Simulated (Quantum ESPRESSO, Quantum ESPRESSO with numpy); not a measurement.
# Strain and the band edges of KCuCl2 (invented, CuAu-ordered zincblende type), part 2 of 2

Aim: how do the band edges of KCuCl2 (invented, CuAu-ordered zincblende type) move and split under small strains? The cell was relaxed beforehand at this level; its volume lies 11.9 % under that of the starting entry.

Quantum ESPRESSO 7.5; DFT PBEsol, scalar-relativistic, plane waves, GBRV ultrasoft pseudopotentials.

So far. Step 2 (Ground state): At this level the gap is 1.33 eV on the k-mesh of the self-consistent run, which can miss the band edges. Step 3 (Curvature at the band edges): The refined gap is 1.308 eV, 25 meV under the value on the ground-state mesh, which misses an extremum.

### 13. Strained cell: along z, +1 % (continued)

From the highest filled level of the list; bands 1 to 21 are filled. Levels at the listed points:

| k1 | k2 | k3 | band 19 (eV) | band 20 (eV) | band 21 (eV) | band 22 (eV) | band 23 (eV) | band 24 (eV) |
| --- | --- | --- | --- | --- | --- | --- | --- | --- |
| 0 | 0 | 0 | -0.1367 | -0.1367 | -0.0541 | 1.288 | 3.248 | 5.03 |
| -0.1018 | -0.1018 | 0 | -0.3425 | -0.2524 | 0 | 1.698 | 3.548 | 5.168 |
| -0.1018 | 0.1018 | 0 | -0.3425 | -0.2524 | 0 | 1.698 | 3.548 | 5.168 |

### 14. Ground state of the strained cell: along z, -1 %

The opposite sign, so that central differences cancel the even orders.

The cell differs from the one that the last finished run ended in (c 6.272 → 6.147 Å).

relax.in reads:

```
&control
   calculation = 'relax'
   prefix = 'x'
   outdir = './tmp'
   pseudo_dir = './pseudo'
   tprnfor = .true.
   tstress = .true.
   forc_conv_thr = 1.5d-04
   etot_conv_thr = 1.0d-06
   nstep = 40
/
&system
   ibrav = 0
   nat = 4
   ntyp = 3
   ecutwfc = 45.0
   ecutrho = 270.0
   occupations = 'fixed'
   nbnd = 23
/
&electrons
   conv_thr = 1.0d-10
   mixing_beta = 0.7
   electron_maxstep = 100
/
&ions
/
ATOMIC_SPECIES
 K      39.0983  K.upf
 Cu     63.5460  Cu.upf
 Cl     35.4500  Cl.upf
CELL_PARAMETERS angstrom
     4.175127744    0.000000000    0.000000000
     0.000000000    4.175127744    0.000000000
     0.000000000    0.000000000    6.147382176
ATOMIC_POSITIONS crystal
 K      0.000000000   0.000000000   0.000000000
 Cu     0.500000000   0.500000000   0.500000000
 Cl     0.000000000   0.500000000   0.331610212
 Cl     0.500000000   0.000000000   0.668389788
K_POINTS automatic
 6 6 4 0 0 0
```

Launch:

```
$ OMP_NUM_THREADS=1 mpirun -n 4 pw.x -nk 4 -in relax.in > relax.out
```

Wall time 72 s (4 MPI ranks of Arm Neoverse V2, shared host); peak memory 0.15 GiB.

### 15. Strained cell: along z, -1 %

bands.in reads:

```
&control
  verbosity = 'high'
   calculation = 'bands'
   prefix = 'x'
   outdir = './tmp'
   pseudo_dir = './pseudo'
/
&system
  nbnd = 28
   ibrav = 0
   nat = 4
   ntyp = 3
   ecutwfc = 45.0
   ecutrho = 270.0
   occupations = 'fixed'
/
&electrons
  diago_full_acc = .true.
  diago_thr_init = 1.0d-9
   conv_thr = 1.0d-10
   mixing_beta = 0.7
   electron_maxstep = 100
/
ATOMIC_SPECIES
 K      39.0983  K.upf
 Cu     63.5460  Cu.upf
 Cl     35.4500  Cl.upf
CELL_PARAMETERS angstrom
     4.175127744    0.000000000    0.000000000
     0.000000000    4.175127744    0.000000000
     0.000000000    0.000000000    6.147382176
ATOMIC_POSITIONS crystal
 K      0.000000000   0.000000000   0.000000000
 Cu     0.500000000   0.500000000   0.500000000
 Cl     0.000000000   0.500000000   0.331865842
 Cl     0.500000000   0.000000000   0.668134158
K_POINTS crystal
 3
   0.000000000  0.000000000  0.000000000 1
  -0.101839801 -0.101819429  0.000000000 1
  -0.101839801  0.101819429  0.000000000 1
```

Launch:

```
$ OMP_NUM_THREADS=1 mpirun -n 4 pw.x -nk 4 -in bands.in > bands.out
```

Wall time 3.5 s (4 MPI ranks); peak memory 0.15 GiB; 14 s of CPU time.

From the highest filled level of the list; bands 1 to 21 are filled. Levels at the listed points:

| k1 | k2 | k3 | band 19 (eV) | band 20 (eV) | band 21 (eV) | band 22 (eV) | band 23 (eV) | band 24 (eV) |
| --- | --- | --- | --- | --- | --- | --- | --- | --- |
| 0 | 0 | 0 | -0.1656 | -0.1656 | -0.0667 | 1.328 | 3.241 | 4.997 |
| -0.1018 | -0.1018 | 0 | -0.3821 | -0.2863 | 0 | 1.741 | 3.539 | 5.259 |
| -0.1018 | 0.1018 | 0 | -0.3821 | -0.2863 | 0 | 1.741 | 3.539 | 5.259 |

### 16. Deformation potentials

Levels of different cells share no zero. Differences between bands need none; single edges are taken against the potential at the nuclei and a deep semicore band.

This step: DFT PBEsol, scalar-relativistic, plane waves, GBRV ultrasoft pseudopotentials (Quantum ESPRESSO with numpy post-processing).

Numbers from this step:

```yaml
modulus_for_uniform_scaling_voigt: 29.5 GPa
conduction_volume_potential: -3.51 eV, from the deepest semicore band
valence_volume_potential: -1.696 eV, from the deepest semicore band
longitudinal_constants: 41.9, 41.9, 37.6 GPa, along x, y and z of the run's Cartesian frame, ions relaxed
effective_acoustic_potentials: 3.75, 1.88 eV, electrons and holes, as the scattering model takes them: the volume part, with a shear part where a uniaxial potential or b and d were obtained; below cubic symmetry the r.m.s. over the strain directions that were run, each counted once
bulk_modulus: 28.9 GPa
volume_deformation_potential_of_the_gap: -1.814 eV, dE_gap/dlnV
pressure_coefficient_of_the_gap: 59.9 meV/GPa
```

Central differences at +-0.01; hydro per unit volume strain; mean over a degenerate set; potential at the nuclei: smooth potential under a Gaussian of 0.2 Å, mean over atoms; neither reference gives absolute potentials. Deformation, by row:

| strain | band | point | kx (Å⁻¹) | ky (Å⁻¹) | kz (Å⁻¹) | dE/d(strain), from the electrostatic potential at the nuclei (eV) | the same from the deepest semicore band (eV) | lowest branch less the mean (eV) | highest branch less the mean (eV) |
| --- | --- | --- | --- | --- | --- | --- | --- | --- | --- |
| hydro | conduction | Γ | 0 | 0 | 0 | -1.921 | -3.51 | - | - |
| hydro | valence | Γ-M 0.20 | -0.153 | -0.153 | 0 | -0.107 | -1.696 | - | - |
| xx | conduction | Γ | 0 | 0 | 0 | -2.105 | -3.046 | - | - |
| xx | valence | Γ-M 0.20 | -0.153 | -0.153 | 0 | -0.365 | -1.306 | - | - |
| zz | conduction | Γ | 0 | 0 | 0 | -1.476 | -4.342 | - | - |
| zz | valence | Γ-M 0.20 | -0.153 | -0.153 | 0 | 0.552 | -2.314 | - | - |

One per cent more volume, by uniform scaling, moves the gap of 1.31 eV by -18 meV.

### 17. Summary of results

```json
{
  "modulus for uniform scaling (Voigt)": "29.5 GPa",
  "conduction volume potential": "-3.51 eV, from the deepest semicore band",
  "valence volume potential": "-1.696 eV, from the deepest semicore band",
  "longitudinal constants": "41.9, 41.9, 37.6 GPa, along x, y and z of the run's Cartesian frame, ions relaxed",
  "effective acoustic potentials": "3.75, 1.88 eV, electrons and holes, as the scattering model takes them: the volume part, with a shear part where a uniaxial potential or b and d were obtained; below cubic symmetry the r.m.s. over the strain directions that were run, each counted once",
  "bulk modulus": "28.9 GPa",
  "volume deformation potential of the gap": "-1.814 eV, dE_gap/dlnV",
  "pressure coefficient of the gap": "59.9 meV/GPa"
}
```

What this shows: The gap changes by -1.81 eV per unit of uniform volume strain, and by 60 meV per GPa of hydrostatic pressure. Uniform shrinking of the cell opens the gap. Differences between bands need no reference. Shifts of a single edge depend on the reference, and neither one used here is absolute. The structure was built on a prototype and is not known to exist; its stability against other structures was not tested. A valley off the symmetry points is so flat that its masses mean little at room temperature. Below cubic symmetry pressure strains the axes unequally, so the pressure coefficient is built from the potentials along the axes and differs from −a/B.

[Launcher and loader lines and one remark on files are left out of these logs.]

[Logs are printed without paths, hosts, clocks, repeated set-up lines and the standing remarks that a program may print on its own settings, such as how far it seeks lower states.]

[Hosts, paths, dates, database ids (printed as entryN), source tags and the programs' standing remarks are cut or masked in the printed files.]
